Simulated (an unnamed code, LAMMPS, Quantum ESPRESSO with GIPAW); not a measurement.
# Melt-quench, DFT and GIPAW on a model lanthanum aluminosilicate glass

Aim: build a small model, relax it by DFT, and compute the NMR parameters of every atom, sorted by its surroundings. The system is a lanthanum aluminosilicate glass of 26 atoms, Si3La2Al4CaO16.

### Step 1. Melt and quench

A disordered network takes many picoseconds of dynamics to form, which is cheap only with a classical potential.

3 SiO2, 2 Al2O3 and 4 CaO are placed at random in a cube, melted at 3000 K and cooled at 100 K/ps under a pair potential with partial charges, then annealed from 600 K and put through a short minimisation. The parameters are a working set for making starting structures, not a validated force field for this composition.

Contents of glass.data:

```
glass

27 atoms
4 atom types

0 7.1335 xlo xhi
0 7.1335 ylo yhi
0 7.1335 zlo zhi

Masses

1 28.085 # Si
2 26.982 # Al
3 40.078 # Ca
4 15.999 # O

Atoms # charge

1 1 2.4000 6.2634 7.0170 4.0895
2 1 2.4000 1.1937 5.8881 0.8114
3 1 2.4000 1.0887 0.5216 0.3477
4 2 1.8000 0.5450 4.6182 5.6476
5 2 1.8000 0.1122 1.9071 4.5407
6 2 1.8000 5.0999 6.1601 6.3951
7 2 1.8000 1.5426 2.3349 1.3380
8 3 1.2000 3.1146 0.8093 5.0247
9 3 1.2000 6.1085 2.7629 3.5088
10 3 1.2000 3.6142 4.4201 6.7878
11 3 1.2000 4.6588 2.4348 6.1154
12 4 -1.2000 1.9398 4.0407 2.2070
13 4 -1.2000 6.1340 3.6096 5.7156
14 4 -1.2000 3.6011 2.4143 1.0776
15 4 -1.2000 1.9551 2.6630 6.3693
16 4 -1.2000 3.8649 5.1248 4.7896
17 4 -1.2000 4.3354 0.1722 2.2274
18 4 -1.2000 0.2643 4.4366 0.2800
19 4 -1.2000 3.1242 1.7716 2.6546
20 4 -1.2000 5.8406 2.8747 0.2744
21 4 -1.2000 2.3689 4.1822 4.2508
22 4 -1.2000 6.2935 1.2543 6.3017
23 4 -1.2000 0.6620 5.7987 3.2963
24 4 -1.2000 5.4270 5.2426 2.2499
25 4 -1.2000 1.2287 0.5585 2.7743
26 4 -1.2000 3.8134 4.0078 2.2407
27 4 -1.2000 1.1162 0.5770 5.7164
```

Contents of in.glass:

```
units metal
atom_style charge
boundary p p p
read_data glass.data
pair_style hybrid/overlay coul/dsf 0.25 8.0 pedone 5.5
pair_coeff * * coul/dsf
pair_coeff 1 1 pedone 0 1 1 20 # Si-Si
pair_coeff 1 2 pedone 0 1 1 20 # Si-Al
pair_coeff 1 3 pedone 0 1 1 20 # Si-Ca
pair_coeff 1 4 pedone 0.340554 2.0067 2.1 1 # Si-O
pair_coeff 2 2 pedone 0 1 1 20 # Al-Al
pair_coeff 2 3 pedone 0 1 1 20 # Al-Ca
pair_coeff 2 4 pedone 0.361581 1.900442 2.164818 0.9 # Al-O
pair_coeff 3 3 pedone 0 1 1 20 # Ca-Ca
pair_coeff 3 4 pedone 0.030211 2.241334 2.923245 5 # Ca-O
pair_coeff 4 4 pedone 0.042395 1.379316 3.618701 22 # O-O
neigh_modify every 1 delay 0 check yes one 4000
minimize 1e-6 1e-6 300 3000
reset_timestep 0
timestep 0.001
velocity all create 3000 6174 mom yes rot yes
thermo_style custom step temp pe press vol density
thermo 5000
fix 1 all nvt temp 3000 3000 0.1
run 20000
unfix 1
timestep 0.002
thermo 1125
dump 1 all custom 2700 quench.dump id type xs ys zs
dump_modify 1 sort id
fix 2 all nvt temp 3000 300 0.1
run 13500
unfix 2
undump 1
thermo 2500
fix 3 all npt temp 600 300 0.1 iso 1.0 1.0 1.0
run 15000
unfix 3
fix 4 all box/relax iso 0.0
minimize 1e-10 1e-8 2000 20000
write_dump all custom final.dump id type xs ys zs modify sort id
```

The run is started by

```console
$ lmp -in in.glass -log none -nocite
```

Numbers of over 12 decimals in the logs are rounded to 6 here.

Output:

```text
LAMMPS
  orthogonal box = (0 0 0) to (7.1335 7.1335 7.1335)
  27 atoms
   Step          Temp          E_pair         E_mol          TotEng         Press
         0   0             -137.66697      0             -137.66697      378968.8
        68   0             -350.95832      0             -350.95832     -14428.503
68 steps with 27 atoms
Minimization stats:
  Stopping criterion = energy tolerance
  Energy initial, next-to-last, final =
     -137.666965544832  -350.958249999564  -350.958317562838
   Step          Temp          PotEng         Press          Volume        Density
         0   3000          -350.95832      15238.273      363.00115      2.7834707
      5000   3768.4305     -342.15105     -6357.4141      363.00115      2.7834707
     10000   2118.9197     -337.09879      12932.413      363.00115      2.7834707
     15000   3342.4364     -341.6946       30140.086      363.00115      2.7834707
     20000   3388.2472     -337.91221      123152.82      363.00115      2.7834707
20000 steps with 27 atoms
   Step          Temp          PotEng         Press          Volume        Density
     20000   3388.2472     -337.91221      123152.82      363.00115      2.7834707
     20250   3057.5228     -339.16681      6095.4331      363.00115      2.7834707
     21375   2292.6498     -342.71934      68649.798      363.00115      2.7834707
     22500   2486.6303     -343.2189       51558.119      363.00115      2.7834707
     23625   2059.1829     -346.57927     -18112.419      363.00115      2.7834707
     24750   1777.548      -344.44206      47625.382      363.00115      2.7834707
     25875   1898.5112     -346.05525     -23020.253      363.00115      2.7834707
     27000   1394.6879     -347.36042      29085.753      363.00115      2.7834707
     28125   1485.1987     -347.05667      52282.075      363.00115      2.7834707
     29250   1308.4289     -348.87765     -31644.411      363.00115      2.7834707
     30375   1332.2304     -349.7592       1870.0888      363.00115      2.7834707
     31500   667.52449     -349.63683     -23944.809      363.00115      2.7834707
     32625   621.66375     -351.19599     -30167.725      363.00115      2.7834707
     33500   239.93403     -352.02056     -22904.591      363.00115      2.7834707
13500 steps with 27 atoms
   Step          Temp          PotEng         Press          Volume        Density
     33500   239.93403     -352.02056     -22904.591      363.00115      2.7834707
     35000   621.82        -351.18159     -14000.066      354.0761       2.8536325
     37500   655.77442     -352.03474     -4333.8625      350.03288      2.8865948
     40000   415.63376     -351.42651      8931.2793      332.47686      3.0390177
     42500   464.3416      -352.08005     -13564.261      353.38629      2.8592028
     45000   406.45777     -352.30728      7347.026       343.61246      2.940531
     47500   363.65268     -352.12887     -3772.224       345.88619      2.9212009
     48500   347.91268     -352.37555     -3861.8744      350.93103      2.8792069
15000 steps with 27 atoms
WARNING: Energy due to 1 extra global DOFs will be included in minimizer energies
   Step          Temp          PotEng         Press          Volume        Density
     48500   347.91268     -352.37555     -3861.8744      350.93103      2.8792069
     48627   347.91268     -353.30853      3588.6619      349.40034      2.8918205
127 steps with 27 atoms
Minimization stats:
  Stopping criterion = linesearch alpha is zero
  Energy initial, next-to-last, final =
     -352.375545909558   -353.30853190951   -353.30853190951
```

After the quench: divalent ions replaced, three for two, by La3.

### Step 2. Relaxation by DFT

Shieldings move by ppm for hundredths of an ångström, so the atoms must first be relaxed by DFT. Cell and atoms are free.

This step: DFT, PBE, plane waves, PAW, scalar-relativistic, relaxation; PAW set soft_1 (unnamed code).

Contents of input.yaml:

```yaml
crystal:
  lattice:
    - [7.1130116081, 0.0, 0.0]
    - [0.0, 7.1130116081, 0.0]
    - [0.0, 0.0, 7.1130116081]
  atoms:
    - { symbol: Si, position: [0.414918, 0.089113, 0.67741] }
    - { symbol: Si, position: [0.640813, 0.850652, 0.413938] }
    - { symbol: Si, position: [0.135897, 0.589215, 0.900026] }
    - { symbol: La, position: [0.614784, 0.579981, 0.883991] }
    - { symbol: La, position: [0.152354, 0.799771, 0.393733] }
    - { symbol: Al, position: [0.584291, 0.445432, 0.485872] }
    - { symbol: Al, position: [0.365251, 0.297901, 0.150099] }
    - { symbol: Al, position: [0.642789, 0.975565, 0.022656] }
    - { symbol: Al, position: [0.116214, 0.983241, 0.947142] }
    - { symbol: Ca, position: [0.896893, 0.215186, 0.66357] }
    - { symbol: O, position: [0.939187, 0.47228, 0.909883] }
    - { symbol: O, position: [0.490868, 0.945593, 0.839831] }
    - { symbol: O, position: [0.611868, 0.679663, 0.557473] }
    - { symbol: O, position: [0.813065, 0.410986, 0.421568] }
    - { symbol: O, position: [0.188793, 0.132113, 0.131099] }
    - { symbol: O, position: [0.199166, 0.108518, 0.735144] }
    - { symbol: O, position: [0.134872, 0.760903, 0.055993] }
    - { symbol: O, position: [0.581565, 0.19232, 0.114128] }
    - { symbol: O, position: [0.386729, 0.428094, 0.350686] }
    - { symbol: O, position: [0.832889, 0.963788, 0.433916] }
    - { symbol: O, position: [0.548035, 0.276425, 0.674275] }
    - { symbol: O, position: [0.312393, 0.459382, 0.96363] }
    - { symbol: O, position: [0.456111, 0.988914, 0.472983] }
    - { symbol: O, position: [0.868087, 0.007016, 0.930699] }
    - { symbol: O, position: [0.160742, 0.695286, 0.707355] }
    - { symbol: O, position: [0.62178, 0.79524, 0.190532] }
  symmetry: { detect: false }
kpoints:
  mp_grid: { grid: [2, 2, 2] }
scf:
  occupations: { method: fermi_dirac, width: 0.05 }
hamiltonian:
  xc: pbe
  pseudopotentials: { kind: paw, paw: { folder: soft_1 } }
output:
  forces: true
  stress: true
relax:
  f_tol: 0.04
  max_steps: 150
  escape_saddle: false
  cell: { stress_tol: 0.4, fix: [] }
```

The run is started by

```console
$ dft run input.yaml --threads 4 --pin off --max-ram 14336MiB --backend cpu --events-out ev --progress --plain --runs-dir out
```

Output:

```text
Engine: dft, aarch64-unknown-linux-gnu
Pseudopotentials: kind: paw
Pseudopotential: Si, paw, valence charge 4, recommended cutoff 420 eV (normal), soft_1/Si.paw
Pseudopotential: La, paw, valence charge 11, recommended cutoff 420 eV (normal), soft_1/La.paw
Pseudopotential: Al, paw, valence charge 3, recommended cutoff 420 eV (normal), soft_1/Al.paw
Pseudopotential: Ca, paw, valence charge 10, recommended cutoff 420 eV (normal), soft_1/Ca.paw
Pseudopotential: O, paw, valence charge 6, recommended cutoff 420 eV (normal), soft_1/O.paw
Functional definition: PBE
  parameter kappa = 0.804
  parameter beta = 0.066725
  exchange = pbe_x(kappa = kappa, mu = beta*pi^2/3)
  correlation = pbe_c(beta = beta)
Crystal: 26 atoms, lattice volume = 359.882 Å³
Basis set: ecut = 420 eV, 7075 PW (Γ), exchange–correlation on 96×96×96 points (8 copies of the dense FFT grid, shifted against one another)
Bands: 102, of which v1, the nominal top of the filled ones, is band 76 counted from 1 (75 counted from 0)
Symmetry: 1 space group operations
k-points: 8
Non-local potential: Si, projectors of the file, l = 0: 2, l = 1: 2, l = 2: 1
Non-local potential: La, projectors of the file, l = 0: 3, l = 1: 2, l = 2: 2, l = 3: 3
Non-local potential: Al, projectors of the file, l = 0: 2, l = 1: 2, l = 2: 1
Non-local potential: Ca, projectors of the file, l = 0: 3, l = 1: 2, l = 2: 2
Non-local potential: O, projectors of the file, l = 0: 2, l = 1: 2, l = 2: 1
PAW form: soft (Blöchl's): semilocal exchange-correlation on the pseudo side does not see the compensation charge
PAW one-centre angular grid: Si, 110 points (default); XC on 64 Gauss nodes
PAW one-centre angular grid: La, 590 points (default); XC on 64 Gauss nodes
PAW one-centre angular grid: Al, 110 points (default); XC on 64 Gauss nodes
PAW one-centre angular grid: Ca, 110 points (default); XC on 64 Gauss nodes
PAW one-centre angular grid: O, 110 points (default); XC on 64 Gauss nodes
Initial density: superposition of atomic densities (chi_scale 0.1, normalization cell, long waves kept (reshape's long-wave potential 0.18 eV rms))
Initial wavefunctions: pseudopotential atomic-orbital guess
Functional: x = pbe(κ = 0.804, μ = 0.219515), c = pbe(β = 0.066725)
SCF iter   1: F=—  HF=-27498.449693 eV  |F-HF|=—  |Δ(HF+E_count)|=         —  Δρ=8.51e-2  dr2=3.74e1  ethr=3.10e-3  ⟨swp⟩=8.6  Hψ=4002  notcnv=0  defer=5
preconditioner: auto → Resta (q_TF=auto, 2.363 Å⁻¹)  ε∞=6.2  [insulator: Δε(μ)=0.838 eV  Ē_g=10.153 eV  σ=0.050 eV  W_gap=1.00  n_scr=80 (ndim 8)  ℏωp=23.2 eV  f_vac=0.011  D(μ)=0.02/eV (n_scr^D=0)  ε∞_Penn≈6.2]
SCF iter   2: F=—  HF=-27489.457288 eV  |F-HF|=—  |Δ(HF+E_count)|=    8.99e0  Δρ=3.91e-2  dr2=8.32e0  ethr=3.10e-3  ⟨swp⟩=3.6  Hψ=1874  notcnv=0  defer=43
SCF iter   3: F=—  HF=-27487.627588 eV  |F-HF|=—  |Δ(HF+E_count)|=    1.83e0  Δρ=1.74e-2  dr2=1.80e0  ethr=3.10e-3  ⟨swp⟩=3.2  Hψ=1816  notcnv=0  defer=44
SCF iter   4: F=—  HF=-27487.333689 eV  |F-HF|=—  |Δ(HF+E_count)|=   2.94e-1  Δρ=8.56e-3  dr2=2.47e-1  ethr=1.18e-3  ⟨swp⟩=3.2  Hψ=1383  notcnv=0  defer=44
SCF iter   5: F=—  HF=-27487.338389 eV  |F-HF|=—  |Δ(HF+E_count)|=   4.70e-3  Δρ=4.11e-3  dr2=7.31e-2  ethr=1.63e-4  ⟨swp⟩=2.5  Hψ=1501  notcnv=0  defer=48
SCF iter   6: F=—  HF=-27487.339960 eV  |F-HF|=—  |Δ(HF+E_count)|=   1.57e-3  Δρ=1.53e-3  dr2=9.62e-3  ethr=4.81e-5  ⟨swp⟩=2.0  Hψ=1317  notcnv=0  defer=48
SCF iter   7: F=—  HF=-27487.345638 eV  |F-HF|=—  |Δ(HF+E_count)|=   5.68e-3  Δρ=7.64e-4  dr2=1.95e-3  ethr=6.33e-6  ⟨swp⟩=2.1  Hψ=1618  notcnv=0  defer=45
SCF iter   8: F=—  HF=-27487.345908 eV  |F-HF|=—  |Δ(HF+E_count)|=   2.70e-4  Δρ=2.33e-4  dr2=2.48e-4  ethr=1.28e-6  ⟨swp⟩=2.0  Hψ=1289  notcnv=0  defer=45
SCF iter   9: F=—  HF=-27487.346077 eV  |F-HF|=—  |Δ(HF+E_count)|=   1.69e-4  Δρ=8.48e-5  dr2=3.94e-5  ethr=1.63e-7  ⟨swp⟩=2.0  Hψ=1163  notcnv=0  defer=45
[...]
SCF converged after 4 iterations
Free energy (F): -27492.018361 eV
Harris-Foulkes:  -27492.018361 eV  (|F-HF|=2.22e-10)
Internal energy: -27492.018361 eV  (E = F + TS)
E sigma→0 (E₀):  -27492.018361 eV
Fermi energy:    6.983397 eV
--- Per-component energies (eV) ---
  E_band       = -531.926752
  E_kinetic    = 3588.903284
  E_local      = -8604.083912  (includes V_loc(G=0)·N_el)
  E_nonlocal   = 1207.596082
  E_hartree    = 3203.347812
  E_xc         = -1893.857332
  E_vxc        = -2188.917383  (∫ρ·V_xc dr)
  E_paw        = -17723.801404  (= ΣΔE_a)
  E_vpaw       = -942.133831  (= ΣTr[D̂ρ^β])
  E_aug_tail   = 0.012690  (compensation charges beyond the density's cutoff)
  E_ewald      = -7270.135580
  E_smearing   = -0.000000  (= −TS)
  E_closure    = 0.000000  (closes the sum)
  Σ components = -27492.018361   (vs F -27492.018361, Δ=0.00e0)
--- Forces (eV/Å), atoms counted from 1 ---
  atom   1  Si     0.00360293     0.00978655    -0.01901548
  atom   2  Si     0.01165332     0.03646029    -0.03572162
  atom   3  Si    -0.00255811    -0.00218052    -0.00404107
  atom   4  La     0.00302486    -0.02245214    -0.01422556
  atom   5  La    -0.00673453     0.01099825    -0.01166977
  atom   6  Al    -0.00869514    -0.01729579     0.00840682
  atom   7  Al     0.00496834    -0.00070016    -0.00662399
  atom   8  Al    -0.00141445     0.01001105     0.00073925
  atom   9  Al    -0.00270811    -0.01075427     0.00434888
  atom  10  Ca    -0.00694500    -0.01842505     0.00083330
  atom  11  O     -0.01848871     0.00565855    -0.00228135
  atom  12  O      0.00721664    -0.01038089     0.00376082
  atom  13  O     -0.01363911    -0.02503375     0.00310993
  atom  14  O      0.01763978     0.02600626     0.01114431
[...]
atom  22  O      0.00681356     0.00403211    -0.00373046
  atom  23  O      0.01141226    -0.00535535     0.02265698
  atom  24  O      0.00425969    -0.00497484    -0.01182033
  atom  25  O      0.00233560     0.00615985    -0.01514343
  atom  26  O     -0.00422396     0.01332344     0.02441735
  max |Σ_I F_I| component: 4.36e-5 eV/Å
--- Stress (GPa, compression-positive) ---
       -0.076233      -0.072600      -0.041809
       -0.072599       0.035261       0.191092
       -0.041815       0.191094       0.173707
  P = ⅓ Tr σ = 0.0442 GPa (0.442 kbar)
--- Relaxed structure (22 steps of the walk, 19 accepted, 2 SCFs on fresh bases) ---
  F+E_penalty+E_count = -27492.01836076 eV   max|allowed force component| = 3.646e-2 eV/Å   (the final SCF, on the basis selected at the relaxed cell)
  cell:  # Å, volume = 358.9557 Å³
    - [6.976689, -0.236317, 0.059436]
    - [-0.236317, 7.034766, 0.465402]
    - [0.059436, 0.465402, 7.353709]
  atoms:
    - { symbol: Si, position: [0.445300, 0.078844, 0.690611] }
    - { symbol: Si, position: [0.652558, 0.875688, 0.433379] }
    - { symbol: Si, position: [0.093458, 0.573956, 0.886771] }
    - { symbol: La, position: [0.563708, 0.560497, 0.872990] }
    - { symbol: La, position: [0.102624, 0.720124, 0.389675] }
    - { symbol: Al, position: [0.606463, 0.453374, 0.447514] }
    - { symbol: Al, position: [0.331911, 0.266635, 0.177812] }
    - { symbol: Al, position: [0.663639, 1.040101, 0.029426] }
    - { symbol: Al, position: [0.112223, 0.996103, 0.973700] }
    - { symbol: Ca, position: [0.933371, 0.228089, 0.636858] }
    - { symbol: O, position: [0.877433, 0.495468, 0.846546] }
    - { symbol: O, position: [0.534643, 0.929738, 0.852468] }
    - { symbol: O, position: [0.587889, 0.666668, 0.549851] }
    - { symbol: O, position: [0.858593, 0.468117, 0.401806] }
    - { symbol: O, position: [0.200272, 0.043982, 0.188752] }
    - { symbol: O, position: [0.222781, 0.094720, 0.751182] }
    - { symbol: O, position: [0.097930, 0.742420, 0.023760] }
    - { symbol: O, position: [0.559705, 0.249731, 0.071932] }
    - { symbol: O, position: [0.383418, 0.426051, 0.338851] }
    - { symbol: O, position: [0.865757, 0.949554, 0.488651] }
    - { symbol: O, position: [0.575915, 0.286405, 0.662611] }
    - { symbol: O, position: [0.232466, 0.415144, 0.991106] }
    - { symbol: O, position: [0.472641, 1.005877, 0.487642] }
    - { symbol: O, position: [0.888641, 0.077156, 0.927631] }
    - { symbol: O, position: [0.206017, 0.644019, 0.690337] }
    - { symbol: O, position: [0.641002, 0.854114, 0.215771] }
```

Run time: 2 min. Hardware: 4 threads of Arm Neoverse V2, shared host; peak memory 0.94 GiB.

Step by step (22 of 24):

| step | energy less that of the first step (eV) | largest force component (eV/Å) | pressure (GPa) | volume (Å³) |
| --- | --- | --- | --- | --- |
| 1 | 0.0000 | 4.2026 | 3.48 | 359.88 |
| 2 | -2.3975 | 1.9979 | 1.84 | 360.14 |
| 3 | -3.5866 | 0.6619 | 0.27 | 358.01 |
| 4 | -4.0449 | 0.5207 | -0.76 | 356.59 |
| 5 | -4.3445 | 0.5491 | -0.02 | 351.84 |
| 6 | -4.4376 | 0.6016 | 0.52 | 350.95 |
| 8 | -4.5553 | 0.2589 | 0.06 | 355.31 |
| 9 | -4.5598 | 0.3198 | 0.14 | 357.08 |
| 10 | -4.5723 | 0.0885 | 0.01 | 356.87 |
| 11 | -4.5727 | 0.2176 | 0.01 | 357.91 |
| 12 | -4.5781 | 0.0701 | -0.01 | 358.11 |
| 13 | -4.5810 | 0.0753 | -0.04 | 358.54 |
| 14 | -4.5865 | 0.1423 | -0.27 | 359.23 |
| 15 | -4.5919 | 0.1737 | -0.24 | 358.76 |
| 16 | -4.5971 | 0.0989 | 0.17 | 357.51 |
| 17 | -4.5960 | 0.1041 | -0.05 | 357.63 |
| 19 | -4.5991 | 0.0420 | -0.05 | 357.97 |
| 20 | -4.5999 | 0.0173 | 0.00 | 357.80 |
| 21* | -4.6648 | 0.0186 | 0.25 | 357.80 |
| 22 | -4.6625 | 0.1189 | 0.29 | 359.00 |
| 23 | -4.6694 | 0.0364 | 0.03 | 358.96 |
| 24* | -4.6717 | 0.0365 | 0.04 | 358.96 |

Relaxation steps marked * repeat the geometry before them on a plane-wave basis chosen anew for their cell, so energy and pressure can jump there. Other such steps can lie between the rows shown. Relaxation steps 7, 17, 22 were tried and not accepted.

| cell as run | before | after | change |
| --- | --- | --- | --- |
| a (Å) | 7.113 | 6.981 | -1.9 % |
| b (Å) | 7.113 | 7.054 | -0.8 % |
| c (Å) | 7.113 | 7.369 | +3.6 % |
| α (°) | 90.00 | 82.61 | -8.2 % |
| β (°) | 90.00 | 89.17 | -0.9 % |
| γ (°) | 90.00 | 93.82 | +4.2 % |
| volume (Å³/atom) | 13.84 | 13.81 | -0.3 % |

The atoms that moved most (Å, as changes of fractional coordinates times the final cell):

| atom | dx | dy | dz | length |
| --- | --- | --- | --- | --- |
| O15 | 0.104 | -0.596 | 0.384 | 0.716 |
| O11 | -0.440 | 0.148 | -0.459 | 0.653 |
| La5 | -0.328 | -0.550 | -0.070 | 0.645 |
| O22 | -0.546 | -0.280 | 0.177 | 0.638 |
| O25 | 0.327 | -0.379 | -0.146 | 0.522 |
| O18 | -0.169 | 0.389 | -0.285 | 0.511 |
| O24 | 0.127 | 0.487 | 0.011 | 0.503 |
| O14 | 0.303 | 0.382 | -0.116 | 0.501 |

The relaxed structure:

```cif
data_structure
_symmetry_space_group_name_H-M 'P 1'
_symmetry_Int_Tables_number 1
_cell_length_a 6.9809
_cell_length_b 7.0541
_cell_length_c 7.3687
_cell_angle_alpha 82.614
_cell_angle_beta 89.174
_cell_angle_gamma 93.823
_cell_volume 358.96
loop_
_atom_site_label
_atom_site_type_symbol
_atom_site_fract_x
_atom_site_fract_y
_atom_site_fract_z
_atom_site_occupancy
Si1 Si 0.44530 0.07884 0.69061 1
Si2 Si 0.65256 0.87569 0.43338 1
Si3 Si 0.09346 0.57396 0.88677 1
La4 La 0.56371 0.56050 0.87299 1
La5 La 0.10262 0.72012 0.38967 1
Al6 Al 0.60646 0.45337 0.44751 1
Al7 Al 0.33191 0.26663 0.17781 1
Al8 Al 0.66364 0.04010 0.02943 1
Al9 Al 0.11222 0.99610 0.97370 1
Ca10 Ca 0.93337 0.22809 0.63686 1
O11 O 0.87743 0.49547 0.84655 1
O12 O 0.53464 0.92974 0.85247 1
O13 O 0.58789 0.66667 0.54985 1
O14 O 0.85859 0.46812 0.40181 1
O15 O 0.20027 0.04398 0.18875 1
O16 O 0.22278 0.09472 0.75118 1
O17 O 0.09793 0.74242 0.02376 1
O18 O 0.55970 0.24973 0.07193 1
O19 O 0.38342 0.42605 0.33885 1
O20 O 0.86576 0.94955 0.48865 1
O21 O 0.57592 0.28641 0.66261 1
O22 O 0.23247 0.41514 0.99111 1
O23 O 0.47264 0.00588 0.48764 1
O24 O 0.88864 0.07716 0.92763 1
O25 O 0.20602 0.64402 0.69034 1
O26 O 0.64100 0.85411 0.21577 1
```

(Part 1 of 3 ends here.)

[Banner, clock, file and message-heading lines were taken out of the pw.x and gipaw.x logs.]

[Logs are printed without paths, hosts, clocks, repeated set-up lines and the standing remarks that a program may print on its own settings, such as how far it seeks lower states.]

[Hosts, paths, dates, database ids (printed as entryN), source tags and the programs' standing remarks are cut or masked in the printed files.]

[Where a shifted k mesh is named, it is that of the shielding runs; field gradients and relaxations by the unnamed code can have run on the unshifted mesh.]

[This study's Quantum ESPRESSO runs used a patched development version (8.0dev).]
